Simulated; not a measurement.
# NaMgI3 (built on the sites of a database entry of CsMgF3): following an unstable mode, part 2 of 2

Which phase does NaMgI3 (built on the sites of a database entry of CsMgF3) fall into along its unstable mode, and how much energy does it gain?

DFT r2SCAN, scalar-relativistic, plane waves, PAW.

So far, highest frequency on the path or at a solved wavevector (cm⁻¹): step 2 (the dispersion) 228. Also lowest frequency on the path (cm⁻¹): step 2 -76.2.

The structure was built from a prototype and need not be the compound's stable phase.

### Step 6. Relaxing from the distorted cell

Starting from the lowest point found, all atoms and the cell are let go, so that strain and other modes of the same symmetry can join in.

File input.yaml:

```yaml
crystal:
  lattice:
    - [5.7884207145, 5.7884207145, 0.0]
    - [5.7884207145, 0.0, 5.7884207145]
    - [5.7884207145, 0.0, -5.7884207145]
  atoms:
    - { symbol: Na, position: [-0.1036552161, 0.051827608, 0.051827608] }
    - { symbol: Na, position: [0.1036552161, 0.448172392, 0.448172392] }
    - { symbol: Mg, position: [0.5, 0.25, 0.75] }
    - { symbol: Mg, position: [0.5, 0.75, 0.25] }
    - { symbol: I, position: [0.5, 0.0038274414, 0.4961725586] }
    - { symbol: I, position: [0.5, 0.4961725586, 0.0038274414] }
    - { symbol: I, position: [0.0, 0.5, 0.0] }
    - { symbol: I, position: [0.0, 0.0, 0.5] }
    - { symbol: I, position: [0.5, 0.0038274414, 0.0038274414] }
    - { symbol: I, position: [0.5, 0.4961725586, 0.4961725586] }
kpoints:
  mp_grid: { grid: [4, 4, 4] }
hamiltonian:
  xc: r2scan
scf:
  occupations: { method: fixed }
output:
  forces: true
  stress: true
  eigenvalues: true
  write_density: true
  write_potential: true
  elf: true
  volumetric_format: npy
relax:
  adjacent_minimum: "off"
  f_tol: 0.002
  max_steps: 120
  cell: { stress_tol: 0.03 }
```

Command:

```
> dft run input.yaml --threads 8 --pin off --max-ram 14336MiB --backend cpu --events-out ev --progress --plain --runs-dir out
```

Numbers of over 12 decimals in the logs are rounded to 6 here.

Output:

```text
[...]
Crystal: 10 atoms, lattice volume = 387.891 Å³
Basis set: ecut = 500 eV, 9841 PW (Γ), exchange–correlation on 240×240×240 points (64 copies of the dense FFT grid, shifted against one another)
Bands: 84, of which v1, the nominal top of the filled ones, is band 70 counted from 1 (69 counted from 0)
Symmetry: 16 space group operations
[...]
k-points: 13 of 64
[...]
SCF iter   1: F=—  HF=-52009.391274 eV  |F-HF|=—  |Δ(HF+E_count)|=         —  Δρ=4.32e-3  dr2=4.77e-2  dr2_τ=4.73e-3  ethr=1.77e-3  ⟨swp⟩=5.9  Hψ=3450  notcnv=0  defer=144
[...]
SCF iter   6: F=-52009.452172 eV  HF=-52009.452172 eV  |F-HF|=3.52e-8  |Δ(HF+E_count)|=   8.31e-7  Δρ=4.31e-6  dr2=8.79e-8  dr2_τ=2.91e-9  ethr=7.14e-11  ⟨swp⟩=22.8  Hψ=11092  notcnv=0
SCF 1 converged in 6 iterations: F = -52009.452172 eV  dr2 = 8.79e-8
[...]
relax step   1: F+E_penalty+E_count = -52009.45217161 eV  Δ(F+E_penalty+E_count) = +0.000e0 eV  max|allowed force component| = 1.900e-1 eV/Å  Δτ_max = 0.0000 Å  P = +0.127 GPa  Ω = 387.891 Å³  (6 SCF iters, dr2 threshold 1.00e-7 eV, accepted)
Crystal: 10 atoms, lattice volume = 391.071 Å³
[...]
iter 1 solved again at ethr=1.83e-5 eV; its pass at ethr=3.10e-3 eV (dr2=2.56e-2 eV) is discarded
[...]
SCF iter   6: F=-52009.480571 eV  HF=-52009.480570 eV  |F-HF|=3.49e-7  |Δ(HF+E_count)|=   1.77e-6  Δρ=9.82e-6  dr2=2.92e-7  dr2_τ=2.41e-8  ethr=7.14e-10  ⟨swp⟩=20.2  Hψ=10617  notcnv=0
SCF 2 converged in 6 iterations: F = -52009.480571 eV  dr2 = 2.92e-7
relax step   2: F+E_penalty+E_count = -52009.48057063 eV  Δ(F+E_penalty+E_count) = -2.840e-2 eV  max|allowed force component| = 1.984e-1 eV/Å  Δτ_max = 0.0585 Å  P = -0.006 GPa  Ω = 391.071 Å³  energy of the carried Pulay correction = -3.685e-4 eV  (6 SCF iters, dr2 threshold 1.00e-6 eV, accepted)
Crystal: 10 atoms, lattice volume = 394.327 Å³
Basis set: ecut = 500 eV, 9921 PW (Γ), exchange–correlation on 240×240×240 points (64 copies of the dense FFT grid, shifted against one another)
[...]
SCF iter   7: F=-52009.558538 eV  HF=-52009.558538 eV  |F-HF|=2.81e-7  |Δ(HF+E_count)|=   2.00e-6  Δρ=4.87e-6  dr2=1.15e-7  dr2_τ=4.86e-9  ethr=7.14e-10  ⟨swp⟩=12.9  Hψ=8185  notcnv=0
SCF 3 converged in 7 iterations: F = -52009.558538 eV  dr2 = 1.15e-7
relax step   3: F+E_penalty+E_count = -52009.55853836 eV  Δ(F+E_penalty+E_count) = -7.797e-2 eV  max|allowed force component| = 1.613e-1 eV/Å  Δτ_max = 0.1952 Å  P = -0.017 GPa  Ω = 394.327 Å³  energy of the carried Pulay correction = -7.426e-4 eV  (7 SCF iters, dr2 threshold 1.00e-6 eV, accepted)
[...]
relax step   4: F+E_penalty+E_count = -52009.57082411 eV  Δ(F+E_penalty+E_count) = -1.229e-2 eV  max|allowed force component| = 1.444e-1 eV/Å  Δτ_max = 0.0429 Å  P = -0.078 GPa  Ω = 396.059 Å³  energy of the carried Pulay correction = -9.405e-4 eV  (6 SCF iters, dr2 threshold 1.00e-6 eV, accepted)
[...]
relax step   5: F+E_penalty+E_count = -52009.59835929 eV  Δ(F+E_penalty+E_count) = -2.754e-2 eV  max|allowed force component| = 7.497e-2 eV/Å  Δτ_max = 0.1938 Å  P = +0.124 GPa  Ω = 397.218 Å³  energy of the carried Pulay correction = -1.072e-3 eV  (6 SCF iters, dr2 threshold 1.00e-6 eV, accepted)
[...]
relax step   6: F+E_penalty+E_count = -52009.60291244 eV  Δ(F+E_penalty+E_count) = -4.553e-3 eV  max|allowed force component| = 4.395e-3 eV/Å  Δτ_max = 0.0240 Å  P = -0.002 GPa  Ω = 398.555 Å³  energy of the carried Pulay correction = -1.224e-3 eV  (5 SCF iters, dr2 threshold 3.51e-7 eV, accepted)
[...]
relax step   7: F+E_penalty+E_count = -52009.60297363 eV  Δ(F+E_penalty+E_count) = -6.119e-5 eV  max|allowed force component| = 2.034e-3 eV/Å  Δτ_max = 0.0030 Å  P = -0.000 GPa  Ω = 398.466 Å³  energy of the carried Pulay correction = -1.214e-3 eV  (6 SCF iters, dr2 threshold 2.28e-9 eV, accepted)
[...]
relax step   8: F+E_penalty+E_count = -52009.60299643 eV  Δ(F+E_penalty+E_count) = -2.280e-5 eV  max|allowed force component| = 1.437e-4 eV/Å  Δτ_max = 0.0020 Å  P = +0.002 GPa  Ω = 398.441 Å³  energy of the carried Pulay correction = -1.211e-3 eV  (7 SCF iters, accepted)
Basis set: ecut = 500 eV, 10081 PW (Γ), exchange–correlation on 256×256×256 points (64 copies of the dense FFT grid, shifted against one another)
[...]
SCF iter   8: F=-52009.604251 eV  HF=-52009.604251 eV  |F-HF|=2.91e-11  |Δ(HF+E_count)|=  7.86e-10  Δρ=3.66e-8  dr2=1.63e-11  dr2_τ=8.09e-14  ethr=1.00e-12  ⟨swp⟩=20.2  Hψ=9114  notcnv=0
SCF 9 converged in 8 iterations: F = -52009.604251 eV  dr2 = 1.63e-11
relax step   9: F+E_penalty+E_count = -52009.60425119 eV  Δ(F+E_penalty+E_count) = -1.255e-3 eV  max|allowed force component| = 1.235e-4 eV/Å  Δτ_max = 0.0000 Å  P = +0.003 GPa  Ω = 398.441 Å³  stress off target by 3.62e-3 GPa  SCF on the basis re-selected at this cell (its energy is not comparable with the rows above)  (8 SCF iters)
basis re-selected at this cell: Δ(F+E_penalty+E_count) = -1.255e-3 eV, ΔP = +0.002 GPa vs the last step (what re-selecting the basis moved, of the pressure what is left beyond the Pulay correction that the steps carried, after the strain that the cell walked since its last selection, with what the two solves' SCF thresholds leave and, on support functions, any second-order correction that the steps lacked; it is no measure of the basis error at this ecutwfc). The dense FFT grid was sized anew with the basis: this SCF ran on 64×64×64 points, the steps before it on 60×60×60, so part of this shift can come from that change (see relax.cell in the input reference). [rest of the remark cut]
SCF converged after 8 iterations
Free energy (F): -52009.604251 eV
[...]
Internal energy: -52009.604251 eV  (E = F + TS)
E sigma→0 (E₀):  -52009.604251 eV
Fermi energy:    3.014137 eV
[...]
--- Forces (eV/Å), atoms counted from 1 ---
  atom   1  Na     0.00000000    -0.00005323     0.00000000
  atom   2  Na     0.00000000     0.00005323     0.00000000
  atom   3  Mg    -0.00000000    -0.00000000     0.00000000
  atom   4  Mg    -0.00000000    -0.00000000    -0.00000000
  atom   5  I      0.00000000     0.00000000    -0.00012353
  atom   6  I      0.00000000     0.00000000     0.00012353
  atom   7  I     -0.00000000     0.00000000     0.00000000
  atom   8  I     -0.00000000     0.00000000     0.00000000
  atom   9  I     -0.00012353     0.00000000     0.00000000
  atom  10  I      0.00012353     0.00000000     0.00000000
  max |Σ_I F_I| component: 6.44e-19 eV/Å
--- Stress (GPa, compression-positive) ---
        0.003624       0.000000       0.000000
        0.000000       0.003171       0.000000
        0.000000       0.000000       0.003624
  P = ⅓ Tr σ = 0.0035 GPa (0.035 kbar)
--- Band table (eV; the first three rows and the last of 13) ---
  k-point 0: bands = [... 66 lower, 2.4885, 2.7326, 3.0141, 3.0141, 4.7847, 6.5319, 6.7695, 8.0294, ... 10 higher]
  k-point 1: bands = [... 66 lower, 2.4642, 2.5595, 2.8176, 2.8573, 5.3986, 7.0084, 7.0967, 7.6497, ... 10 higher]
  k-point 2: bands = [... 66 lower, 2.5653, 2.5816, 2.5963, 2.5996, 6.4360, 6.6770, 7.6719, 7.7121, ... 10 higher]
  k-point 12: bands = [... 66 lower, 1.9099, 2.0876, 2.0876, 2.7220, 6.8744, 7.8391, 8.0453, 8.0968, ... 10 higher]
--- Relaxed structure (8 steps of the walk, 8 accepted, 1 SCFs on fresh bases) ---
  F+E_penalty+E_count = -52009.60425119 eV   max|allowed force component| = 1.235e-4 eV/Å   (the final SCF, on the basis selected at the relaxed cell)
  cell:  # Å, volume = 398.4407 Å³
    - [5.835191, 5.850911, 0.0]
    - [5.835191, 0, 5.835191]
    - [5.835191, 0, -5.835191]
  atoms:
    - { symbol: Na, position: [-0.189158, 0.094579, 0.094579] }
    - { symbol: Na, position: [0.189158, 0.405421, 0.405421] }
    - { symbol: Mg, position: [0.5, 0.250000, 0.750000] }
    - { symbol: Mg, position: [0.5, 0.750000, 0.250000] }
    - { symbol: I, position: [0.5, 0.00883343, 0.491167] }
    - { symbol: I, position: [0.5, 0.491167, 0.00883343] }
    - { symbol: I, position: [5.993771225478908e-19, 0.5, 0.0] }
    - { symbol: I, position: [5.9937712254789055e-19, 0.0, 0.5] }
    - { symbol: I, position: [0.5, 0.00883343, 0.00883343] }
    - { symbol: I, position: [0.5, 0.491167, 0.491167] }
```

The job ended after 83 s (8 threads of Arm Neoverse V2, shared host; peak memory 2.9 GiB; 11 min of CPU time).

Step by step:

```csv
step,energy less that of the first step (eV),largest force component (eV/Å),pressure (GPa),volume (Å³)
1,0.0000,0.1900,0.13,387.89
2,-0.0284,0.1984,-0.01,391.07
3,-0.1064,0.1613,-0.02,394.33
4,-0.1187,0.1444,-0.08,396.06
5,-0.1462,0.0750,0.12,397.22
6,-0.1507,0.0044,0.00,398.56
7,-0.1508,0.0020,0.00,398.47
8,-0.1508,0.0001,0.00,398.44
9*,-0.1521,0.0001,0.00,398.44
```

Relaxation steps marked * repeat the geometry before them on a plane-wave basis chosen anew for their cell, so energy and pressure can jump there.

The run keeps the 16 symmetry operations that it works with, so distortions that break them were not tested.

```csv
"conventional cell, symmetrised",before,after,change
a (Å),8.186,8.252,+0.8 %
b (Å),8.186,8.252,+0.8 %
c (Å),11.577,11.702,+1.1 %
volume (Å³/atom),38.79,39.84,+2.7 %
```

The atoms that moved most (Å, as changes of fractional coordinates times the final cell):

```
atom      dx      dy      dz  length
 Na1   0.000  -0.500   0.000   0.500
 Na2   0.000   0.500   0.000   0.500
 I10  -0.058   0.000   0.000   0.058
  I5   0.000   0.000   0.058   0.058
  I6   0.000   0.000  -0.058   0.058
  I9   0.058   0.000   0.000   0.058
```

The relaxed structure:

```xyz
10
Lattice="5.8352 5.8509 0.0000 5.8352 0.0000 5.8352 5.8352 0.0000 -5.8352" Properties=species:S:1:pos:R:3 pbc="T T T"
Na    0.0000   -1.1067    0.0000
Na    5.8352    1.1067    0.0000
Mg    8.7528    2.9255   -2.9176
Mg    8.7528    2.9255    2.9176
I     5.8352    2.9255   -2.8145
I     5.8352    2.9255    2.8145
I     2.9176    0.0000    2.9176
I     2.9176    0.0000   -2.9176
I     3.0207    2.9255    0.0000
I     8.6497    2.9255    0.0000
```

Numbers from this step:

```yaml
pressure: 0.003473 GPa
gap_on_the_k_mesh: 1.771 eV
volume_per_atom: 39.84 Å³
```

Electrostatic potential energy in the ac plane of the conventional cell at fractional y = 0.000, with atoms of Na and Mg and I within 0.2 Å of it. With pseudopotentials it is smooth inside the atoms' cores, unlike the true potential.

Values in eV, 13 rows by 16 columns, each cell a mean:
```
  9   9   9   9   8   5  -3 -23 -27  -9   3   7   8   9   9   9
  8   8   9   9   8   7   5   1   1   4   7   8   9   9   8   8
  6   6   7   8   8   6  -6  -7  -5  -9   3   8   8   8   7   6
-10   0   5   7   8   5 -10  -2   2 -11   1   8   8   6   2  -7
-40 -11   4   7   8   7   4  -2  -3   2   7   8   7   5  -3 -34
 -1   3   6   7   7   6   1 -11 -14  -2   4   7   8   7   4   0
  6   6   7   8   7   4  -8 -38 -41 -18   2   6   7   8   7   6
 -8   1   6   7   8   6   2  -4  -6   1   5   7   8   6   3  -5
-40 -11   4   7   8   7   2  -6  -6  -1   6   8   7   5  -3 -35
 -3   2   6   7   8   5 -11   1   6 -11   0   8   8   6   4  -2
  6   7   8   8   9   7  -3  -8  -7  -6   5   8   8   8   7   7
  8   8   9   9   8   7   5   1   0   3   6   8   9   9   9   8
  9   9   9   8   7   4  -5 -30 -34 -13   2   7   8   9   9   9
```
Columns run along a (8.3 Å; values clipped at the 3rd and 97th percentile), rows up along c (11.7 Å), edges of the conventional cell, whose origin can differ from the input's. Atoms in or near the plane, at fractional coordinates: Na at (0.00, 0.66), Na at (0.00, 0.34), Mg at (0.50, 0.00), Mg at (0.50, 0.50), I at (0.50, 0.75), I at (0.50, 0.25).

Valence density in the ac plane of the conventional cell at fractional y = 0.000, with atoms of Na and Mg and I within 0.2 Å of it. It is the smooth field of the valence electrons, not physical close to the nuclei.

Ten steps, logarithmic in the rise over the least value, from '_' (0 e/Å³) to '@' (21 e/Å³), each cell a mean:
```
__________________..**%%##--__________________
____________________..::..____________________
____________________......____________________
__________________..::::::::..________________
________________..--==**++--::..______________
______________..::==##@@%%++--..______________
--..__________..::--##%%%%++::..__________..::
%%**..__________..::--====--::..__________==%%
@@**::____________....::::....____________==%%
==::__________________....________________..==
____________________::++==..__________________
__________________..##@@@@==__________________
__________________..**%%##--__________________
____________________..::..____________________
**==..______________......________________::**
@@##::__________....::::::::..____________++%%
##++..__________..--==**++--::..__________--**
..____________..::==##@@%%++--..____________..
______________..::--##%%%%++::..______________
________________..::--====--::..______________
__________________....::::....________________
______________________....____________________
____________________::++==..__________________
__________________..##@@@@==__________________
```
Columns run along a (8.3 Å), rows up along c (11.7 Å), edges of the conventional cell, whose origin can differ from the input's. Atoms in or near the plane, at fractional coordinates: Na at (0.00, 0.66), Na at (0.00, 0.34), Mg at (0.50, 0.00), Mg at (0.50, 0.50), I at (0.50, 0.75), I at (0.50, 0.25).

ELF in the ac plane of the conventional cell at fractional y = 0.000, with atoms of Na and Mg and I within 0.2 Å of it. It is the smooth field of the valence electrons, not physical close to the nuclei.

Values, 13 rows by 16 columns, each cell a mean:
```
0.00 0.01 0.02 0.03 0.05 0.06 0.06 0.23 0.25 0.11 0.06 0.06 0.04 0.02 0.01 0.00
0.00 0.00 0.01 0.01 0.04 0.18 0.45 0.57 0.58 0.51 0.26 0.06 0.02 0.01 0.00 0.00
0.00 0.00 0.01 0.08 0.39 0.70 0.69 0.49 0.45 0.63 0.73 0.51 0.15 0.01 0.00 0.00
0.38 0.18 0.01 0.09 0.48 0.76 0.66 0.38 0.34 0.57 0.76 0.61 0.19 0.01 0.09 0.34
0.46 0.43 0.03 0.02 0.08 0.33 0.61 0.70 0.70 0.66 0.43 0.14 0.03 0.01 0.26 0.52
0.17 0.06 0.04 0.06 0.06 0.06 0.09 0.19 0.22 0.12 0.07 0.06 0.06 0.05 0.03 0.14
0.02 0.04 0.07 0.08 0.09 0.08 0.09 0.36 0.34 0.19 0.06 0.09 0.08 0.07 0.05 0.02
0.29 0.10 0.03 0.05 0.05 0.07 0.15 0.25 0.27 0.18 0.08 0.05 0.05 0.04 0.06 0.24
0.46 0.44 0.03 0.02 0.13 0.44 0.67 0.68 0.68 0.69 0.54 0.21 0.04 0.01 0.28 0.53
0.27 0.11 0.01 0.12 0.53 0.77 0.64 0.33 0.28 0.55 0.76 0.66 0.23 0.01 0.05 0.23
0.00 0.00 0.01 0.05 0.29 0.63 0.70 0.58 0.54 0.67 0.68 0.41 0.10 0.01 0.00 0.00
0.00 0.00 0.01 0.02 0.03 0.11 0.32 0.44 0.45 0.39 0.18 0.04 0.02 0.01 0.01 0.00
0.00 0.01 0.02 0.04 0.06 0.07 0.08 0.28 0.30 0.14 0.06 0.07 0.04 0.03 0.01 0.00
```
Columns run along a (8.3 Å), rows up along c (11.7 Å), edges of the conventional cell, whose origin can differ from the input's. Atoms in or near the plane, at fractional coordinates: Na at (0.00, 0.66), Na at (0.00, 0.34), Mg at (0.50, 0.00), Mg at (0.50, 0.50), I at (0.50, 0.75), I at (0.50, 0.25).

The distorted start has space group I4/mmm; the relaxation ends in I4/mmm.

### Step 7. Summary of results

```yaml
unstable_mode_of_the_parent: q = (-0.5, -0.5, -0.5), 74i cm⁻¹
depth_at_the_lowest_point_sampled: 14.8 meV/atom
largest_atomic_shift_at_that_point: 0.6 Å
space_group_reached_within_0p01_a: I4/mmm
energy_gained_over_the_parent_first_relaxation_on_the_mesh_of_the_frozen_mode: 30.1 meV/atom
volume_per_atom_phase_reached: 39.8 Å³
gap_on_the_k_mesh_phase_reached: 1.77 eV
```

**Reading.** Along this mode the structure falls into I4/mmm, 30.1 meV/atom below the parent. At the parent's cell the well is 14.84 meV/atom deep on the steps tried, with its lowest point at a shift of 0.6 Å. That is the last step tried, so the steps alone don't bracket the bottom of the well. Relaxing atoms and cell changes the gain by +15.21 meV/atom against the lowest step (energies at zero smearing). The modes of the phase reached were not computed on this path. Of the 6 patterns followed to their end from this parent, this one ends 98.3 meV/atom above the lowest, Imma. Each path keeps the symmetry of its pattern, so a lower phase may lie along a pattern not tried. Spin-orbit coupling is left out, which can matter for the heavy elements here. The starting cell was built on a prototype and not taken from a measurement, so the phase need not exist.

[Logs are printed without paths, hosts, clocks, repeated set-up lines and the standing remarks that a program may print on its own settings, such as how far it seeks lower states.]

[Hosts, paths, dates, database ids (printed as entryN), source tags and the programs' standing remarks are cut or masked in the printed files.]
